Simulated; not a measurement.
Entries from a set of simulations; values are calculated unless marked as measured.

**Cs2SrSi2, from a guessed structure to a relaxed one**

It takes space group I4/mmm (No. 139, tetragonal). The conventional cell has a = 4.800 Å, b = 4.800 Å, c = 15.593 Å, α = 90.00°, β = 90.00°, γ = 90.00°. Cs has 4 Cs at 3.39 Å and 4 Si at 3.67 Å nearest. Nearest to Sr lie 8 Si at 3.58 Å. Nearest to Si lie 1 Si at 2.25 Å and 4 Sr at 3.58 Å and 4 Cs at 3.67 Å. Farther neighbours are not listed.

```xyz
5
Lattice="-2.4002 2.4002 7.7964 2.4002 -2.4002 7.7964 2.4002 2.4002 -7.7964" Properties=species:S:1:pos:R:3 pbc="T T T"
Cs    2.4002    0.0000    3.8982
Cs    0.0000    2.4002    3.8982
Sr    0.0000    0.0000    0.0000
Si    0.0000    0.0000    8.9189
Si    0.0000    0.0000    6.6739
```

* method: DFT, PBEsol, plane-wave PAW, files of the set soft_1, scalar-relativistic, no spin, cell and ions relaxed at zero pressure; PAW set soft_1 (and 1 further level or step)
* program: unnamed code
* settings of one run: cutoff 420 eV, 7×7×7 k-mesh, Fermi-Dirac occupations, smearing width 0.05 eV, PAW set soft 1
* cost: 2 runs, 34 s in all on 4 threads of Intel Xeon Platinum 8488C (Sapphire Rapids), shared host (the runs of this entry)
* notes: Bands cross the Fermi level, so it is a metal or semimetal at this level. Spin-orbit coupling is left out, which can matter for elements this heavy.
* space group, relaxed: I4/mmm
* conventional cell: a = 4.800, b = 4.800, c = 15.593 Å; α = 90.0°, β = 90.0°, γ = 90.0°
* volume per atom: 35.93 Å³ (guess 43.73)

Cs2SrSi2 relaxes to I4/mmm with a = 4.800, b = 4.800 and c = 15.593 Å. The guessed volume was 22 % too large.

[Logs are printed without paths, hosts, clocks, repeated set-up lines and the standing remarks that a program may print on its own settings, such as how far it seeks lower states.]

[Hosts, paths, dates, database ids (printed as entryN), source tags and the programs' standing remarks are cut or masked in the printed files.]
